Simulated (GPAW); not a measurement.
# Work function of 1T-SbSeI monolayer at several levels

How far do functional and basis move the work function of 1T-SbSeI monolayer? Where a layer proves gapped, the work function hangs on where the smearing puts the Fermi level, and the band edges take its place.

Method: GPAW, PAW setups; layer in a repeated cell with vacuum, relaxation of atoms and in-plane cell, in the first sound run; inputs show where later runs differ, in GPAW 26.7.0.

This is a report of a sequence of runs, with most program output left out.

## (1) Starting point

The cell holds 3 atoms: 1 I, 1 Sb and 1 Se. Cell: a = 4.201 Å, b = 4.201 Å, c = 19.000 Å, α = 90.0°, β = 90.0°, γ = 120.0°. Vacuum lies along c.

## (2) Relaxing the atoms

Forces are removed first; all later runs use this geometry.

File run.py:

```python
import json
import numpy as np
from ase import Atoms
from ase.filters import FrechetCellFilter
from ase.optimize import BFGS
from gpaw import GPAW, PW

slab = Atoms(
    ['I', 'Sb', 'Se'],
    positions=[
        [2.10038, 1.21265, 8.00000],
        [0.00000, 0.00000, 9.72476],
        [-0.00000, 2.42530, 10.99952]],
    cell=[[4.20075, 0.0, 0.0], [-2.10038, 3.63796, 0.0], [0.0, 0.0, 18.9995]],
    pbc=[True, True, True])

slab.calc = GPAW(mode=PW(600), xc='PBE', kpts={'size': (9, 9, 1), 'gamma': True},
                 occupations={'name': 'fermi-dirac', 'width': 0.05}, nbands='160%',
                 convergence={'density': 1e-05}, maxiter=200,
                 symmetry={'tolerance': 1e-3}, txt='slab.txt')
result = {}
# The in-plane cell is free; stress needs a cell that repeats along all three vectors
path = []
opt = BFGS(FrechetCellFilter(slab, mask=[1, 1, 0, 0, 0, 1]), maxstep=0.2)
opt.attach(lambda: path.append((slab.get_potential_energy(), slab.positions.tolist(), slab.get_forces().tolist())))
result['relaxed'] = bool(opt.run(fmax=0.02, steps=45))
result['path'] = path
result['cell'] = slab.cell.tolist()
print('in-plane lattice', slab.cell.cellpar().round(4)[[0, 1, 5]])
energy = slab.get_potential_energy()
fermi = slab.calc.get_fermi_level()
v = slab.calc.get_electrostatic_potential().mean((0, 1)) - fermi
n = slab.calc.get_pseudo_density().mean((0, 1))
L = slab.cell[2, 2]
z = np.arange(len(v)) * L / len(v)
low, high = slab.positions[:, 2].min(), slab.positions[:, 2].max()
below, above = np.interp([low - 5.8, high + 5.8], z, v)
slopes = [np.interp(x, z, np.gradient(v, z)) for x in (low - 5.8, high + 5.8)]
eps = np.array([[slab.calc.get_eigenvalues(k, s) for k in range(len(slab.calc.get_ibz_k_points()))]
                for s in range(slab.calc.get_number_of_spins())]) - fermi
top, bottom = eps[eps < 0].max(), eps[eps > 0].min()
dipole = slab.get_dipole_moment()[2]
print(f'energy {energy:.4f} eV, Fermi level {fermi:.4f} eV, dipole {dipole:.5f} e A')
print(f'potential 5.8 A off the faces, from the Fermi level: lower {below:.4f} eV, upper {above:.4f} eV')
print(f'slope of the potential there: lower {slopes[0]:.5f}, upper {slopes[1]:.5f} eV/A')
print(f'nearest levels on the mesh: {top:.4f} and {bottom:.4f} eV')
print('magnetic moment', round(slab.get_magnetic_moment(), 3))
result.update(energy=energy, fermi=fermi, dipole=dipole, below=below, above=above, slopes=slopes, edges=[top, bottom],
              z=z.tolist(), v=v.tolist(), n=n.tolist(), positions=slab.positions.tolist(),
              forces=slab.get_forces(apply_constraint=False).tolist(), moments=slab.get_magnetic_moments().tolist())
json.dump(result, open('result.json', 'w'))
```

Command:

```sh
$ OMP_NUM_THREADS=1 OPENBLAS_NUM_THREADS=1 python run.py
```

Run time: 7.6 min. Hardware: 1 thread of Arm Neoverse V2, shared host; peak memory 0.5 GiB.

This step gave:

- dipole along the normal: -0.004320 e·Å
- levels nearest the Fermi level on the mesh: -0.6821, 0.5885 eV from the Fermi level

Table of electrostatic potential energy of an electron (without an applied field's), less the Fermi level, planar mean by z:

```csv
z (Å),"electrostatic potential energy of an electron (without an applied field's), less the Fermi level, planar mean (eV)"
0.0,4.99
0.5,4.99
1.0,4.99
1.5,4.99
2.0,4.99
2.5,4.99
3.0,4.98
3.5,4.98
4.0,4.98
4.5,4.98
5.0,4.96
5.5,4.90
6.0,4.63
6.5,3.42
7.0,-1.47
7.5,-12.3
8.0,-9.87
8.5,-1.26
9.0,-1.87
9.5,-10.4
10.0,-12.1
10.5,-5.30
11.0,-9.57
11.5,-8.33
12.0,1.13
12.5,4.10
13.0,4.80
13.5,4.96
14.0,5.00
14.5,5.00
15.0,5.00
15.5,5.00
16.0,5.00
16.5,5.00
17.0,5.00
17.5,5.00
18.0,5.00
18.5,4.99
```

The pseudo valence density, planar mean oscillates, so the rows of the table below give means over windows of 1 Å about each position, cut where the curve ends. Its maxima inside the range that stand out by 2 % of the span (Å: e/Å³): 7.2: 0.257, 8.3: 0.274, 9.9: 1.05, 11.6: 0.251. Its minima: 7.7: 0.130, 8.8: 0.190, 11.3: 0.151.

The pseudo valence density, planar mean by z; means over each step:

z (Å), pseudo valence density, planar mean (e/Å³) and a bar:
```
        4       0.00 
        5       0.00 
        6       0.02 #
        7       0.18 ########
        8       0.21 #########
        9       0.29 ############
       10       0.72 ##############################
       11       0.26 ###########
       12       0.15 ######
       13       0.01 #
       14       0.00 
       15       0.00
```

The relaxation lowered the energy of the cell by 0.455 eV (energies extrapolated to zero smearing; the optimiser's log prints free energies). The largest force left on a free atom is 0.013 eV/Å.

## (3) The slab's potential

The work function is the vacuum plateau of the electrostatic potential less the Fermi level; a dipole layer lets the two faces have plateaus of their own.

This step: GPAW, PAW setups; slab in vacuum (GPAW 26.7.0).

The cell differs from the one that the last finished run ended in (c 19.000 → 19.575 Å).

run.py, as its differences from that of step 2:

```diff
@@ -3,4 +3,2 @@
 from ase import Atoms
-from ase.filters import FrechetCellFilter
-from ase.optimize import BFGS
 from gpaw import GPAW, PW
@@ -10,21 +8,14 @@
     positions=[
-        [2.10038, 1.21265, 8.00000],
-        [0.00000, 0.00000, 9.72476],
-        [-0.00000, 2.42530, 10.99952]],
-    cell=[[4.20075, 0.0, 0.0], [-2.10038, 3.63796, 0.0], [0.0, 0.0, 18.9995]],
-    pbc=[True, True, True])
+        [2.08345, 1.20288, 8.00000],
+        [0.00000, -0.00000, 10.10730],
+        [-0.00000, 2.40576, 11.57521]],
+    cell=[[4.1669, -0.0, 0.0], [-2.08345, 3.60864, 0.0], [0.0, 0.0, 19.5752]],
+    pbc=[True, True, False])
 
-slab.calc = GPAW(mode=PW(600), xc='PBE', kpts={'size': (9, 9, 1), 'gamma': True},
+slab.calc = GPAW(mode=PW(400), xc='PBE', kpts={'size': (9, 9, 1), 'gamma': True},
                  occupations={'name': 'fermi-dirac', 'width': 0.05}, nbands='160%',
                  convergence={'density': 1e-05}, maxiter=200,
+                 poissonsolver={'dipolelayer': 'xy'},
                  symmetry={'tolerance': 1e-3}, txt='slab.txt')
 result = {}
-# The in-plane cell is free; stress needs a cell that repeats along all three vectors
-path = []
-opt = BFGS(FrechetCellFilter(slab, mask=[1, 1, 0, 0, 0, 1]), maxstep=0.2)
-opt.attach(lambda: path.append((slab.get_potential_energy(), slab.positions.tolist(), slab.get_forces().tolist())))
-result['relaxed'] = bool(opt.run(fmax=0.02, steps=45))
-result['path'] = path
-result['cell'] = slab.cell.tolist()
-print('in-plane lattice', slab.cell.cellpar().round(4)[[0, 1, 5]])
 energy = slab.get_potential_energy()
```

Wall time 20 s (1 thread); peak memory 0.22 GiB.

This step gave:

- dipole along the normal: -0.002998 e·Å
- levels nearest the Fermi level on the mesh: -0.6827, 0.5891 eV from the Fermi level
- upper work function: 5.014 eV
- lower work function: 4.975 eV
- upper ionisation energy: 5.696 eV

Electrostatic potential energy of an electron (without an applied field's), less the Fermi level, planar mean against z:

```csv
z (Å),"electrostatic potential energy of an electron (without an applied field's), less the Fermi level, planar mean (eV)"
0.0,4.99
0.5,4.97
1.0,4.97
1.5,4.97
2.0,4.97
2.5,4.97
3.0,4.97
3.5,4.97
4.0,4.97
4.5,4.97
5.0,4.97
5.5,4.94
6.0,4.84
6.5,4.37
7.0,2.32
7.5,-5.09
8.0,-14.0
8.5,-5.90
9.0,-0.459
9.5,-4.24
10.0,-13.1
10.5,-9.13
11.0,-5.35
11.5,-11.9
12.0,-4.08
12.5,2.69
13.0,4.48
13.5,4.89
14.0,4.98
14.5,5.01
15.0,5.01
15.5,5.01
16.0,5.01
16.5,5.01
17.0,5.01
17.5,5.01
18.0,5.01
18.5,5.01
19.0,5.01
```

Table of pseudo valence density, planar mean by z:

```csv
z (Å),"pseudo valence density, planar mean (e/Å³)"
0.00,0
0.61,0
1.02,0
1.63,0
2.04,0
2.65,0
3.06,1.7e-6
3.67,5.9e-6
4.28,3.9e-5
4.69,1.3e-4
5.30,8.2e-4
5.71,0.00278
6.32,0.0174
6.73,0.0567
7.34,0.227
7.95,0.126
8.36,0.254
8.97,0.200
9.38,0.225
9.99,0.981
10.40,0.709
11.01,0.331
11.42,0.215
12.03,0.246
12.64,0.0706
13.05,0.0221
13.66,0.00360
14.07,0.00109
14.68,1.8e-4
15.09,5.5e-5
15.70,1.1e-5
16.31,1.2e-6
16.72,0
17.33,0
17.74,0
18.35,1.1e-6
18.76,1.1e-6
19.37,0
```

The layer is gapped, so the Fermi level lies somewhere inside the gap, set by smearing and numerics, and these work functions are no property of the material; the band edges below the vacuum level are. The potential is flat to 8.5e-5 eV/Å where it is read, so the vacuum is wide enough.

## (4) Self-consistent run: xc = "LDA"

The same geometry under LDA, to see how far the functional moves the levels against the vacuum.

run.py, as its differences from that of step 3:

```diff
@@ -14,3 +14,3 @@
 
-slab.calc = GPAW(mode=PW(400), xc='PBE', kpts={'size': (9, 9, 1), 'gamma': True},
+slab.calc = GPAW(mode=PW(400), xc='LDA', kpts={'size': (9, 9, 1), 'gamma': True},
                  occupations={'name': 'fermi-dirac', 'width': 0.05}, nbands='160%',
```

It took 20 s on 1 thread; peak memory 0.21 GiB.

Numbers from this step:

```
dipole along the normal                    : -0.002664 e·Å
levels nearest the Fermi level on the mesh : -0.6398, 0.5461 eV from the Fermi level
upper work function                        : 5.307 eV
lower work function                        : 5.273 eV
upper ionisation energy                    : 5.947 eV
```

Electrostatic potential energy of an electron (without an applied field's), less the Fermi level, planar mean against z:

```csv
z (Å),"electrostatic potential energy of an electron (without an applied field's), less the Fermi level, planar mean (eV)"
0,5.29
1,5.27
2,5.27
3,5.27
4,5.27
5,5.27
6,5.14
7,2.62
8,-13.7
9,-0.0902
10,-12.8
11,-4.97
12,-3.75
13,4.77
14,5.28
15,5.31
16,5.31
17,5.31
18,5.31
19,5.31
```

Pseudo valence density, planar mean against z:

z (Å), pseudo valence density, planar mean (e/Å³) and a bar from the least value:
```
     0.00       0.00 
     0.61       0.00 
     1.02       0.00 
     1.63       0.00 
     2.04       0.00 
     2.65       0.00 
     3.06       0.00 
     3.67       0.00 
     4.28       0.00 
     4.69       0.00 
     5.30       0.00 
     5.71       0.00 
     6.32       0.02 #
     6.73       0.06 ##
     7.34       0.23 #######
     7.95       0.12 ####
     8.36       0.25 ########
     8.97       0.20 ######
     9.38       0.23 #######
     9.99       0.98 ##############################
    10.40       0.71 ######################
    11.01       0.33 ##########
    11.42       0.21 #######
    12.03       0.25 ########
    12.64       0.07 ##
    13.05       0.02 #
    13.66       0.00 
    14.07       0.00 
    14.68       0.00 
    15.09       0.00 
    15.70       0.00 
    16.31       0.00 
    16.72       0.00 
    17.33       0.00 
    17.74       0.00 
    18.35       0.00 
    18.76       0.00 
    19.37       0.00
```

Force by atom:

```csv
atom,x (eV/Å),y (eV/Å),z (eV/Å),size
I1,0.000,0.000,0.377,0.377
Sb2,0.000,0.000,0.050,0.050
Se3,0.000,0.000,-0.426,0.426
```

The highest filled level lies 0.640 eV under the Fermi level, so the ionisation energy from the upper face is 5.307 + 0.640 = 5.947 eV, against 5.696 eV in the base run.

## (5) Self-consistent run: xc = "revPBE"

The same geometry under revPBE, to see how far the functional moves the levels against the vacuum.

run.py, as its differences from that of step 4:

```diff
@@ -14,3 +14,3 @@
 
-slab.calc = GPAW(mode=PW(400), xc='LDA', kpts={'size': (9, 9, 1), 'gamma': True},
+slab.calc = GPAW(mode=PW(400), xc='revPBE', kpts={'size': (9, 9, 1), 'gamma': True},
                  occupations={'name': 'fermi-dirac', 'width': 0.05}, nbands='160%',
```

It took 20 s on 1 thread; peak memory 0.22 GiB.

This step gave:

| Item | Value |
| --- | --- |
| dipole along the normal | -0.002699 e·Å |
| levels nearest the Fermi level on the mesh | -0.7041, 0.6106 eV from the Fermi level |
| upper work function | 4.900 eV |
| lower work function | 4.865 eV |
| upper ionisation energy | 5.605 eV |

Table of electrostatic potential energy of an electron (without an applied field's), less the Fermi level, planar mean by z:

z (Å), electrostatic potential energy of an electron (without an applied field's), less the Fermi level, planar mean (eV) and a bar from the least value:
```
      0.0        4.9 ##############################
      0.5        4.9 ##############################
      1.0        4.9 ##############################
      1.5        4.9 ##############################
      2.0        4.9 ##############################
      2.5        4.9 ##############################
      3.0        4.9 ##############################
      3.5        4.9 ##############################
      4.0        4.9 ##############################
      4.5        4.9 ##############################
      5.0        4.9 ##############################
      5.5        4.8 ##############################
      6.0        4.7 ##############################
      6.5        4.3 #############################
      7.0        2.2 ##########################
      7.5       -5.2 ##############
      8.0      -14.1 
      8.5       -6.0 #############
      9.0       -0.6 #####################
      9.5       -4.3 ###############
     10.0      -13.3 #
     10.5       -9.2 ########
     11.0       -5.5 ##############
     11.5      -12.0 ###
     12.0       -4.2 ################
     12.5        2.6 ##########################
     13.0        4.4 #############################
     13.5        4.8 ##############################
     14.0        4.9 ##############################
     14.5        4.9 ##############################
     15.0        4.9 ##############################
     15.5        4.9 ##############################
     16.0        4.9 ##############################
     16.5        4.9 ##############################
     17.0        4.9 ##############################
     17.5        4.9 ##############################
     18.0        4.9 ##############################
     18.5        4.9 ##############################
     19.0        4.9 ##############################
```

The highest filled level lies 0.704 eV under the Fermi level, so the ionisation energy from the upper face is 4.900 + 0.704 = 5.605 eV, against 5.696 eV in the base run.

## (6) OptPBE vdW: xc = "optPBE-vdW"

The same geometry under optPBE-vdW, to see how far the functional moves the levels against the vacuum (the van der Waals functionals take revPBE setups).

run.py, as its differences from that of step 5:

```diff
@@ -14,3 +14,3 @@
 
-slab.calc = GPAW(mode=PW(400), xc='revPBE', kpts={'size': (9, 9, 1), 'gamma': True},
+slab.calc = GPAW(mode=PW(400), xc='optPBE-vdW', kpts={'size': (9, 9, 1), 'gamma': True},
                  occupations={'name': 'fermi-dirac', 'width': 0.05}, nbands='160%',
```

The job ended after 30 s (1 thread; peak memory 0.42 GiB).

This step gave:

```yaml
dipole_along_the_normal: -0.002993 e·Å
levels_nearest_the_fermi_level_on_the_mesh: -0.7015, 0.6086 eV from the Fermi level
upper_work_function: 5.211 eV
lower_work_function: 5.173 eV
upper_ionisation_energy: 5.913 eV
```

The highest filled level lies 0.702 eV under the Fermi level, so the ionisation energy from the upper face is 5.211 + 0.702 = 5.913 eV, against 5.696 eV in the base run.

## (7) Self-consistent run: xc = "vdW-DF2"

The same geometry under vdW-DF2, to see how far the functional moves the levels against the vacuum (the van der Waals functionals take revPBE setups).

run.py, as its differences from that of step 6:

```diff
@@ -14,3 +14,3 @@
 
-slab.calc = GPAW(mode=PW(400), xc='optPBE-vdW', kpts={'size': (9, 9, 1), 'gamma': True},
+slab.calc = GPAW(mode=PW(400), xc='vdW-DF2', kpts={'size': (9, 9, 1), 'gamma': True},
                  occupations={'name': 'fermi-dirac', 'width': 0.05}, nbands='160%',
```

Wall time 31 s (1 thread); peak memory 0.42 GiB.

This step gave:

| Quantity | Value |
| --- | --- |
| dipole along the normal | -0.002440 e·Å |
| levels nearest the Fermi level on the mesh | -0.6956, 0.6029 eV from the Fermi level |
| upper work function | 5.366 eV |
| lower work function | 5.334 eV |
| upper ionisation energy | 6.062 eV |

The highest filled level lies 0.696 eV under the Fermi level, so the ionisation energy from the upper face is 5.366 + 0.696 = 6.062 eV, against 5.696 eV in the base run.

## (8) Self-consistent run: xc = "RPBE"

The same geometry under RPBE, to see how far the functional moves the levels against the vacuum.

run.py, as its differences from that of step 7:

```diff
@@ -14,3 +14,3 @@
 
-slab.calc = GPAW(mode=PW(400), xc='vdW-DF2', kpts={'size': (9, 9, 1), 'gamma': True},
+slab.calc = GPAW(mode=PW(400), xc='RPBE', kpts={'size': (9, 9, 1), 'gamma': True},
                  occupations={'name': 'fermi-dirac', 'width': 0.05}, nbands='160%',
```

Elapsed: 21 s, on 1 thread; peak memory 0.22 GiB.

This step gave:

```yaml
dipole_along_the_normal: -0.002821 e·Å
levels_nearest_the_fermi_level_on_the_mesh: -0.7091, 0.6156 eV from the Fermi level
upper_work_function: 4.898 eV
lower_work_function: 4.861 eV
upper_ionisation_energy: 5.607 eV
```

The highest filled level lies 0.709 eV under the Fermi level, so the ionisation energy from the upper face is 4.898 + 0.709 = 5.607 eV, against 5.696 eV in the base run.

## (9) Real-space grid: mode = "fd"

A real-space grid is a second complete basis, so it checks the plane-wave result.

run.py, as its differences from that of step 8:

```diff
@@ -3,3 +3,3 @@
 from ase import Atoms
-from gpaw import GPAW, PW
+from gpaw import GPAW
 
@@ -14,3 +14,3 @@
 
-slab.calc = GPAW(mode=PW(400), xc='RPBE', kpts={'size': (9, 9, 1), 'gamma': True},
+slab.calc = GPAW(mode='fd', h=0.18, xc='PBE', kpts={'size': (9, 9, 1), 'gamma': True},
                  occupations={'name': 'fermi-dirac', 'width': 0.05}, nbands='160%',
```

It took 75 s on 1 thread; peak memory 0.5 GiB.

This step gave:

```
dipole along the normal                    : -0.003091 e·Å
levels nearest the Fermi level on the mesh : -0.6820, 0.5885 eV from the Fermi level
upper work function                        : 5.012 eV
lower work function                        : 4.975 eV
upper ionisation energy                    : 5.694 eV
```

(Continued in part 2 of 2.)

[Logs are printed without paths, hosts, clocks, repeated set-up lines and the standing remarks that a program may print on its own settings, such as how far it seeks lower states.]

[Hosts, paths, dates, database ids (printed as entryN), source tags and the programs' standing remarks are cut or masked in the printed files.]
